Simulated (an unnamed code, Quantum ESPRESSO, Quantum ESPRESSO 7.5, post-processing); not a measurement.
# Screening and band shifts of Ti2CS2 MXene, 1 layer

How does Ti2CS2 MXene, 1 layer respond to a gate-like field without added charge?

Calculated with Quantum ESPRESSO 7.5; plane-wave DFT, RPBE, GBRV ultrasoft pseudopotentials made under PBE (geometry and cross-check by the unnamed code with PAW datasets; geometry under PBE).

Report form: the programs' logs are mostly left out.

## (1) Starting point

The cell holds 5 atoms: 2 S, 2 Ti and 1 C. Its edges and angles: a = 3.100 Å, b = 3.100 Å, c = 22.908 Å, α = 90.0°, β = 90.0°, γ = 120.0°. It derives from Ti2CS2. Vacuum lies along c.

## (2) Geometry from the unnamed code

A relaxation in the unnamed code fixes the structure of this slab for the runs on it.

input.yaml

```yaml
crystal:
  lattice:
    - [3.10024, 0.0, 0.0]
    - [-1.55012, 2.6848865978, 0.0]
    - [0.0, 0.0, 22.9084920166]
  atoms:
    - { symbol: S, position: [0.3333333333, 0.6666666667, 0.3710414458] }
    - { symbol: Ti, position: [0.6666666667, 0.3333333333, 0.4466018057] }
    - { symbol: C, position: [0.0, 0.0, 0.5] }
    - { symbol: Ti, position: [0.3333333333, 0.6666666667, 0.5533981943] }
    - { symbol: S, position: [0.6666666667, 0.3333333333, 0.6289585542] }
kpoints:
  mp_grid: { grid: [12, 12, 1] }
hamiltonian:
  xc: pbe
scf:
  occupations: { method: fermi_dirac, width: 0.05 }
  convergence: { dr2_threshold: 1.0e-08 }
efield:
  axis: 3
  dipole_correction: true
  ramp_position: 0.97
  ramp_width: 0.04
relax:
  f_tol: 0.01
  cell: { fix: [c, alpha, beta] }
output:
  write_potential: true
  write_density: true
  volumetric_format: npy
```

On the command line:

```bash
dft run input.yaml --threads 4 --pin off --max-ram 8192MiB --backend cpu --events-out ev --progress --plain --runs-dir out
```

It took 12 s on 4 threads of Arm Neoverse V2, shared host; peak memory 0.52 GiB; 46 s of CPU time.

Relaxation path:

```csv
step,energy less that of the first step (eV),largest force component (eV/Å),pressure (GPa),volume (Å³)
1,0.0000,1.3977,-0.49,190.69
2,-0.3016,0.9223,0.45,201.27
3,-0.3183,0.4818,-0.75,205.65
4,-0.3375,0.0413,-0.01,202.95
5,-0.3376,0.0054,-0.01,202.83
6*,-0.3406,0.0054,0.01,202.83
```

Relaxation steps marked * repeat the geometry before them on a plane-wave basis chosen anew for their cell, so energy and pressure can jump there.

Forces are held to the 6 operations that the run works with; a distortion that breaks them can't arise in this run.

```csv
cell as run,before,after,change
a (Å),3.100,3.197,+3.1 %
b (Å),3.100,3.197,+3.1 %
```

The atoms that moved most (Å, along periodic axes as changes of fractional coordinates times the final cell, across vacuum about the mean position):

```csv
atom,dx,dy,dz,length
S5,0.000,0.000,-0.196,0.196
S1,0.000,0.000,0.196,0.196
Ti2,0.000,0.000,0.007,0.007
Ti4,0.000,0.000,-0.007,0.007
```

Final coordinates:

```xyz
5
Lattice="3.1974 0.0000 0.0000 -1.5987 2.7691 0.0000 0.0000 0.0000 22.9085" Properties=species:S:1:pos:R:3
S     0.0000    1.8460    8.6957
Ti    1.5987    0.9230   10.2384
C     0.0000    0.0000   11.4542
Ti    0.0000    1.8460   12.6701
S     1.5987    0.9230   14.2128
```

This step gave:

```
free energy                     : -7059.6688 eV
energy at zero smearing         : -7059.6658 eV
smearing term TS                : 0.005869 eV
Fermi energy                    : -0.2518 eV
symmetry operations             : 6
work function of the upper face : 6.164 eV
work function of the lower face : 6.164 eV
dipole along the normal         : 2.18e-6 e·Å
```

## (3) SCF with pw.x: no field

The zero-field run is the reference. tefield and dipfield are on already, so that all runs share k-points and boundary.

Level of this step: plane-wave DFT, RPBE, GBRV ultrasoft pseudopotentials made under PBE (Quantum ESPRESSO 7.5). input_dft overrides the functional of the files.

f0.in

```
&control
  prefix = 'f0'
  outdir = './out'
  pseudo_dir = './pseudo'
  calculation = 'scf'
  tprnfor = .true.
  tefield = .true.
  dipfield = .true.
/
&system
  ibrav = 0
  nat = 5
  ntyp = 3
  ecutwfc = 40
  ecutrho = 200
  input_dft = 'rpbe'
  occupations = 'smearing'
  smearing = 'fd'
  degauss = 0.004
  edir = 3
  emaxpos = 0.97
  eopreg = 0.04
  eamp = 0.0
/
&electrons
  conv_thr = 1e-09
  mixing_beta = 0.4
  electron_maxstep = 120
  mixing_mode = 'plain'
/
ATOMIC_SPECIES
  S   32.0600  s_pbe_v1.4.uspp.F.UPF
  Ti  47.8670  ti_pbe_v1.4.uspp.F.UPF
  C   12.0110  c_pbe_v1.2.uspp.F.UPF
CELL_PARAMETERS angstrom
  3.19744416260169 0.00000000000000 -0.00000000000000
  -1.59872208130084 2.76906787199532 -0.00000000000000
  -0.00000000000000 -0.00000000000000 22.90849201660000
ATOMIC_POSITIONS crystal
  S   0.333333333333 0.666666666667 0.379582539892
  Ti  0.666666666667 0.333333333333 0.446924503533
  C   -0.000000000000 -0.000000000000 0.500000010661
  Ti  0.333333333333 0.666666666667 0.553075504251
  S   0.666666666667 0.333333333333 0.620417441663
K_POINTS automatic
  12 12 1 0 0 0
```

On the command line:

```bash
OMP_NUM_THREADS=1 mpirun -n 4 pw.x -nk 4 -in f0.in > f0.out
```

Read from the output:

| Item | Value |
| --- | --- |
| free energy | -4064.3102 eV |
| energy at zero smearing | -4064.3065 eV |
| Fermi energy | -0.1701 eV |
| dipole along the normal | 0 e·Å |
| valence top, on the run's zero | 0.7086 eV |
| conduction bottom, on the run's zero | -0.5459 eV |

By band count these two levels touch or overlap: there is no gap, and they are no band edges.

The run needed 23 iterations to bring the estimated error under 1e-09 Ry; the largest force on any atom, held or free, is 0.16 eV/Å.

## (4) Potential by pp.x

plot_num = 11 writes the bare and Hartree potential. It leaves out exchange and correlation, which fade slowly, so it flattens close to the surface.

f0.pot.in

```
&inputpp
  prefix = 'f0'
  outdir = './out'
  filplot = 'f0.pot.dat'
  plot_num = 11
/
```

On the command line:

```bash
OMP_NUM_THREADS=1 mpirun -n 4 pp.x -in f0.pot.in > f0.pot.out
```

This step gave:

* work function of the upper face: 6.084 eV
* slope of the potential above: 2.25e-5 eV/Å
* upper vacuum line continued to the top atoms, over the Fermi level: 6.084 eV
* work function of the lower face: 6.084 eV
* slope of the potential below: -1.64e-5 eV/Å
* lower vacuum line continued to the bottom atoms, over the Fermi level: 6.084 eV

The vacuum is flat to 0.1 meV/Å, so its level is well defined. Inside the slab the curve depends on the local part of the pseudopotentials; only the vacuum level has a meaning of its own.

## (5) Band structure: no field

A bands run reads the converged density and follows the path given under K_POINTS.

f0.bands.in is the input of step 3 with these lines changed:

```diff
@@ -1,7 +1,6 @@
 &control
-  prefix = 'f0'
+  prefix = 'f0.bands'
   outdir = './out'
   pseudo_dir = './pseudo'
-  calculation = 'scf'
-  tprnfor = .true.
+  calculation = 'bands'
   tefield = .true.
@@ -23,8 +22,9 @@
   eamp = 0.0
+  nbnd = 26
 /
 &electrons
-  conv_thr = 1e-09
+  conv_thr = 1e-07
   mixing_beta = 0.4
   electron_maxstep = 120
-  mixing_mode = 'plain'
+  mixing_mode = 'local-TF'
 /
@@ -44,3 +44,7 @@
   S   0.666666666667 0.333333333333 0.620417441663
-K_POINTS automatic
-  12 12 1 0 0 0
+K_POINTS crystal_b
+4
+  0.0000000000 0.0000000000 0.0000000000 14
+  0.5000000000 0.0000000000 0.0000000000 14
+  0.3333333333 0.3333333333 0.0000000000 14
+  0.0000000000 0.0000000000 0.0000000000 1
```

On the command line:

```bash
cp -r out/f0.save out/f0.bands.save
cp out/f0.xml out/f0.bands.xml
OMP_NUM_THREADS=1 mpirun -n 4 pw.x -nk 4 -in f0.bands.in > f0.bands.out
```

Read from the output:

- valence top, on the run's zero: 0.7088 eV
- conduction bottom, on the run's zero: -0.5458 eV

Band numbers count within the set of bands kept for display. The electronic bands at the labelled points (eV, zero at the Fermi level; # counts the bands kept):

```csv
point,#6,#7,#8,#9,#10,#11,#12,#13
Γ,-0.76,-0.69,0.88,0.88,1.11,1.14,1.14,2.06
halfway,-1.82,-1.05,-0.80,-0.36,0.22,1.82,1.99,2.49
M,-2.48,-1.33,-1.30,-0.42,-0.38,2.07,2.54,2.79
halfway,-2.55,-2.02,-1.93,-1.56,0.87,2.41,2.42,2.77
K,-2.75,-2.12,-2.08,-2.08,1.95,2.13,2.13,2.84
halfway,-1.85,-1.54,-1.23,-0.98,1.16,1.18,2.34,2.78
Γ,-0.76,-0.69,0.88,0.88,1.11,1.14,1.14,2.06
```

By band count these two levels touch or overlap: there is no gap, and they are no band edges.

## (6) SCF with pw.x: field 0.1 V/Å

eamp is the field in Hartree atomic units (1 a.u. = 51.42 V/Å). With dipfield on, it is the field in the vacuum beside an isolated sheet. The run starts from the density of the one before.

f1.in is the input of step 3 with these lines changed:

```diff
@@ -1,3 +1,3 @@
 &control
-  prefix = 'f0'
+  prefix = 'f1'
   outdir = './out'
@@ -22,3 +22,3 @@
   eopreg = 0.04
-  eamp = 0.0
+  eamp = 0.00194469
 /
@@ -29,2 +29,3 @@
   mixing_mode = 'plain'
+  startingpot = 'file'
 /
```

On the command line:

```bash
cp -r out/f0.save out/f1.save
OMP_NUM_THREADS=1 mpirun -n 4 pw.x -nk 4 -in f1.in > f1.out
```

Numbers from this step:

```
free energy                          : -4064.3120 eV
energy at zero smearing              : -4064.3083 eV
Fermi energy                         : -0.1549 eV
dipole along the normal              : 0.03666 e·Å
valence top, on the run's zero       : 0.7238 eV
conduction bottom, on the run's zero : -0.5307 eV
```

By band count these two levels touch or overlap: there is no gap, and they are no band edges.

The dipole goes from -0.0000 to 0.0367 e Å, 0.3666 e Å per V/Å.

## (7) Electrostatic potential

f1.pot.in

```
&inputpp
  prefix = 'f1'
  outdir = './out'
  filplot = 'f1.pot.dat'
  plot_num = 11
/
```

On the command line:

```bash
OMP_NUM_THREADS=1 mpirun -n 4 pp.x -in f1.pot.in > f1.pot.out
```

This step gave:

- slope of the potential above: 0.1000 eV/Å
- upper vacuum line continued to the top atoms, over the Fermi level: 5.985 eV
- slope of the potential below: 0.09998 eV/Å
- lower vacuum line continued to the bottom atoms, over the Fermi level: 6.183 eV

The slope in the vacuum is 0.100 eV/Å for an applied 0.10 V/Å, as it should be.

## (8) Ground state: field 0.2 V/Å

f2.in is the input of step 6 with these lines changed:

```diff
@@ -1,3 +1,3 @@
 &control
-  prefix = 'f1'
+  prefix = 'f2'
   outdir = './out'
@@ -22,3 +22,3 @@
   eopreg = 0.04
-  eamp = 0.00194469
+  eamp = 0.00388938
 /
```

On the command line:

```bash
cp -r out/f0.save out/f2.save
OMP_NUM_THREADS=1 mpirun -n 4 pw.x -nk 4 -in f2.in > f2.out
```

Numbers from this step:

| Item | Value |
| --- | --- |
| free energy | -4064.3175 eV |
| energy at zero smearing | -4064.3138 eV |
| Fermi energy | -0.1403 eV |
| dipole along the normal | 0.07324 e·Å |
| valence top, on the run's zero | 0.7383 eV |
| conduction bottom, on the run's zero | -0.5160 eV |

By band count these two levels touch or overlap: there is no gap, and they are no band edges.

The dipole goes from -0.0000 to 0.0732 e Å, 0.3662 e Å per V/Å.

## (9) Electrostatic potential

f2.pot.in

```
&inputpp
  prefix = 'f2'
  outdir = './out'
  filplot = 'f2.pot.dat'
  plot_num = 11
/
```

On the command line:

```bash
OMP_NUM_THREADS=1 mpirun -n 4 pp.x -in f2.pot.in > f2.pot.out
```

This step gave:

```
slope of the potential above                                          : 0.2000 eV/Å
upper vacuum line continued to the top atoms, over the Fermi level    : 5.889 eV
slope of the potential below                                          : 0.2000 eV/Å
lower vacuum line continued to the bottom atoms, over the Fermi level : 6.282 eV
```

The slope in the vacuum is 0.200 eV/Å for an applied 0.20 V/Å, as it should be.

## (10) Bands along a path: field 0.2 V/Å

f2.bands.in is the input of step 5 with these lines changed:

```diff
@@ -1,3 +1,3 @@
 &control
-  prefix = 'f0.bands'
+  prefix = 'f2.bands'
   outdir = './out'
@@ -21,3 +21,3 @@
   eopreg = 0.04
-  eamp = 0.0
+  eamp = 0.00388938
   nbnd = 26
```

On the command line:

```bash
cp -r out/f2.save out/f2.bands.save
cp out/f2.xml out/f2.bands.xml
OMP_NUM_THREADS=1 mpirun -n 4 pw.x -nk 4 -in f2.bands.in > f2.bands.out
```

Numbers from this step:

```
valence top, on the run's zero       : 0.7381 eV
conduction bottom, on the run's zero : -0.5161 eV
```

Band numbers count within the set of bands kept for display. The electronic bands at the labelled points (eV, zero at the Fermi level; # counts the bands kept):

```csv
point,#6,#7,#8,#9,#10,#11,#12,#13
Γ,-0.76,-0.69,0.88,0.88,1.11,1.14,1.14,2.06
halfway,-1.82,-1.05,-0.80,-0.36,0.22,1.82,1.99,2.49
M,-2.48,-1.33,-1.30,-0.42,-0.38,2.07,2.54,2.79
halfway,-2.54,-2.02,-1.93,-1.56,0.87,2.41,2.42,2.77
K,-2.74,-2.12,-2.11,-2.06,1.95,2.13,2.13,2.83
halfway,-1.85,-1.54,-1.23,-0.98,1.15,1.18,2.34,2.78
Γ,-0.76,-0.69,0.88,0.88,1.11,1.14,1.14,2.06
```

By band count these two levels touch or overlap: there is no gap, and they are no band edges.

Upper empty bands that drop with the field can be states of the vacuum, held by the sawtooth; they depend on the cell's width.

## (11) Ground state: field -0.2 V/Å

f3.in is the input of step 8 with these lines changed:

```diff
@@ -1,3 +1,3 @@
 &control
-  prefix = 'f2'
+  prefix = 'f3'
   outdir = './out'
@@ -22,3 +22,3 @@
   eopreg = 0.04
-  eamp = 0.00388938
+  eamp = -0.00388938
 /
```

On the command line:

```bash
cp -r out/f0.save out/f3.save
OMP_NUM_THREADS=1 mpirun -n 4 pw.x -nk 4 -in f3.in > f3.out
```

Read from the output:

- Fermi energy: -0.202 eV
- dipole along the normal: -0.07324 e·Å
- valence top, on the run's zero: 0.6765 eV
- conduction bottom, on the run's zero: -0.5777 eV

By band count these two levels touch or overlap: there is no gap, and they are no band edges.

The dipole goes from -0.0000 to -0.0732 e Å, 0.3662 e Å per V/Å.

## (12) Electrostatic potential

f3.pot.in

```
&inputpp
  prefix = 'f3'
  outdir = './out'
  filplot = 'f3.pot.dat'
  plot_num = 11
/
```

On the command line:

```bash
OMP_NUM_THREADS=1 mpirun -n 4 pp.x -in f3.pot.in > f3.pot.out
```

Numbers from this step:

* slope of the potential above: -0.2000 eV/Å
* upper vacuum line continued to the top atoms, over the Fermi level: 6.282 eV
* slope of the potential below: -0.2000 eV/Å
* lower vacuum line continued to the bottom atoms, over the Fermi level: 5.889 eV

The slope in the vacuum is -0.200 eV/Å for an applied -0.20 V/Å, as it should be.

Each curve counts from the Fermi level of its own run.

The potential energy (potential at 0 V/Å) oscillates, so the rows of the table below give means over windows of 1.6 Å about each position, cut where the curve ends. Its maxima inside the range that stand out by 2 % of the span (Å: eV): 9.4: -4.50, 11.0: -6.02, 11.9: -6.02, 13.5: -4.50. Its minima: 8.7: -12.7, 10.2: -16.1, 11.5: -8.34, 12.7: -16.1, 14.2: -12.7.

The runs together. The potential energy by z; means over each step:

```csv
z (Å),potential at 0 V/Å (eV),potential at 0.1 V/Å (eV),potential at 0.2 V/Å (eV),potential at -0.2 V/Å (eV)
0.80,6.08,5.42,4.76,7.41
2.40,6.08,5.55,5.02,7.15
4.00,6.08,5.71,5.34,6.83
5.60,6.08,5.87,5.65,6.50
7.20,5.00,4.93,4.86,5.13
8.80,-7.60,-7.61,-7.62,-7.59
10.40,-10.8,-10.8,-10.8,-10.8
12.00,-9.85,-9.85,-9.85,-9.86
13.60,-9.39,-9.39,-9.38,-9.40
15.20,1.45,1.48,1.52,1.38
16.80,6.05,6.21,6.37,5.73
18.40,6.08,6.40,6.73,5.44
20.00,6.08,6.56,7.05,5.12
21.60,6.08,6.71,7.33,4.84
```

## (13) Bands along a path: field -0.2 V/Å

f3.bands.in is the input of step 10 with these lines changed:

```diff
@@ -1,3 +1,3 @@
 &control
-  prefix = 'f2.bands'
+  prefix = 'f3.bands'
   outdir = './out'
@@ -21,3 +21,3 @@
   eopreg = 0.04
-  eamp = 0.00388938
+  eamp = -0.00388938
   nbnd = 26
```

On the command line:

```bash
cp -r out/f3.save out/f3.bands.save
cp out/f3.xml out/f3.bands.xml
OMP_NUM_THREADS=1 mpirun -n 4 pw.x -nk 4 -in f3.bands.in > f3.bands.out
```

Numbers from this step:

```
valence top, on the run's zero       : 0.6768 eV
conduction bottom, on the run's zero : -0.5775 eV
```

Band numbers count within the set of bands kept for display. The electronic bands at the labelled points (eV, zero at the Fermi level; # counts the bands kept):

(Unchanged from step 10.)

By band count these two levels touch or overlap: there is no gap, and they are no band edges.

Upper empty bands that drop with the field can be states of the vacuum, held by the sawtooth; they depend on the cell's width.

## (14) Density by pp.x

The density shows how far the electrons spill into the vacuum.

f0.rho.in

```
&inputpp
  prefix = 'f0'
  outdir = './out'
  filplot = 'f0.rho.dat'
  plot_num = 0
/
```

On the command line:

```bash
OMP_NUM_THREADS=1 mpirun -n 4 pp.x -in f0.rho.in > f0.rho.out
```

Read from the output:

- electrons by integration: 40.00 e

Mean over planes. Valence density, planar mean against z:

z (Å), valence density, planar mean (e/Å³) and a bar:
```
        5       0.00 
        6       0.00 
        7       0.01 
        8       0.25 #######
        9       0.46 ############
       10       1.13 ##############################
       11       0.48 #############
       12       0.52 ##############
       13       1.00 ##########################
       14       0.45 ############
       15       0.21 #####
       16       0.01 
       17       0.00 
       18       0.00
```

Valence density in the ca plane at fractional y = 0.333, with atoms of Ti and S within 0.2 Å of it. It is the smooth field of the valence electrons, not physical close to the nuclei.

Values in e/Å³, 5 rows by 16 columns, each cell a mean:
```
0.0 0.0 0.0 0.0 0.0 0.0 0.1 0.2 1.8 1.5 0.2 0.3 0.8 0.6 0.1 0.0
0.0 0.0 0.0 0.0 0.0 0.0 0.0 0.1 4.3 4.0 0.1 0.3 0.9 0.8 0.1 0.0
0.0 0.0 0.0 0.0 0.0 0.0 0.1 0.2 1.8 1.5 0.2 0.3 0.8 0.6 0.1 0.0
0.0 0.0 0.0 0.0 0.0 0.0 0.2 0.5 0.3 0.3 0.4 0.3 0.3 0.1 0.0 0.0
0.0 0.0 0.0 0.0 0.0 0.0 0.2 0.5 0.3 0.3 0.4 0.3 0.3 0.1 0.0 0.0
```
Columns run along c (16.0 Å, from fractional 0.06 to 0.76 of the cell), rows up along a (3.2 Å). Atoms in or near the plane, at fractional coordinates: Ti at (0.45, 0.67), S at (0.62, 0.67).

The density integrates to 40.000 electrons, as the 40 of the input ask.

## (15) Valence density

f2.rho.in

```
&inputpp
  prefix = 'f2'
  outdir = './out'
  filplot = 'f2.rho.dat'
  plot_num = 0
/
```

On the command line:

```bash
OMP_NUM_THREADS=1 mpirun -n 4 pp.x -in f2.rho.in > f2.rho.out
```

## (16) Charge moved by a field of 0.2 V/Å

This step gave:

| Item | Value |
| --- | --- |
| largest charge moved across a plane | 0.001132 e/Å² |
| dipole step | -1.497 eV |

The planar mean by z:

```csv
z (Å),planar mean (e/Å³)
3.0,7.6e-8
3.5,1.9e-7
4.0,5.6e-7
4.5,1.7e-6
5.0,5.3e-6
5.5,1.6e-5
6.0,4.8e-5
6.5,1.3e-4
7.0,3.2e-4
7.5,6.7e-4
8.0,6.7e-4
8.5,1.9e-4
9.0,1.9e-4
9.5,-3.7e-5
10.0,-1.2e-4
10.5,-1.9e-7
11.0,3.2e-5
11.5,3.8e-6
12.0,-5.3e-5
12.5,1.5e-5
13.0,1.6e-4
13.5,-2.9e-5
14.0,-1.9e-4
14.5,-2.5e-4
15.0,-7.5e-4
15.5,-6.0e-4
16.0,-2.6e-4
16.5,-1.0e-4
17.0,-3.5e-5
17.5,-1.1e-5
18.0,-3.4e-6
18.5,-1.0e-6
19.0,-3.2e-7
19.5,-1.0e-7
20.0,-2.4e-8
```

(Continued in part 2 of 2.)

[Logs are printed without paths, hosts, clocks, repeated set-up lines and the standing remarks that a program may print on its own settings, such as how far it seeks lower states.]

[Hosts, paths, dates, database ids (printed as entryN), source tags and the programs' standing remarks are cut or masked in the printed files.]

[Maps of the electrostatic potential energy from the unnamed code leave out the sawtooth potential of an applied field or a dipole correction, so their vacuum need not be flat; planar profiles and work functions include it.]
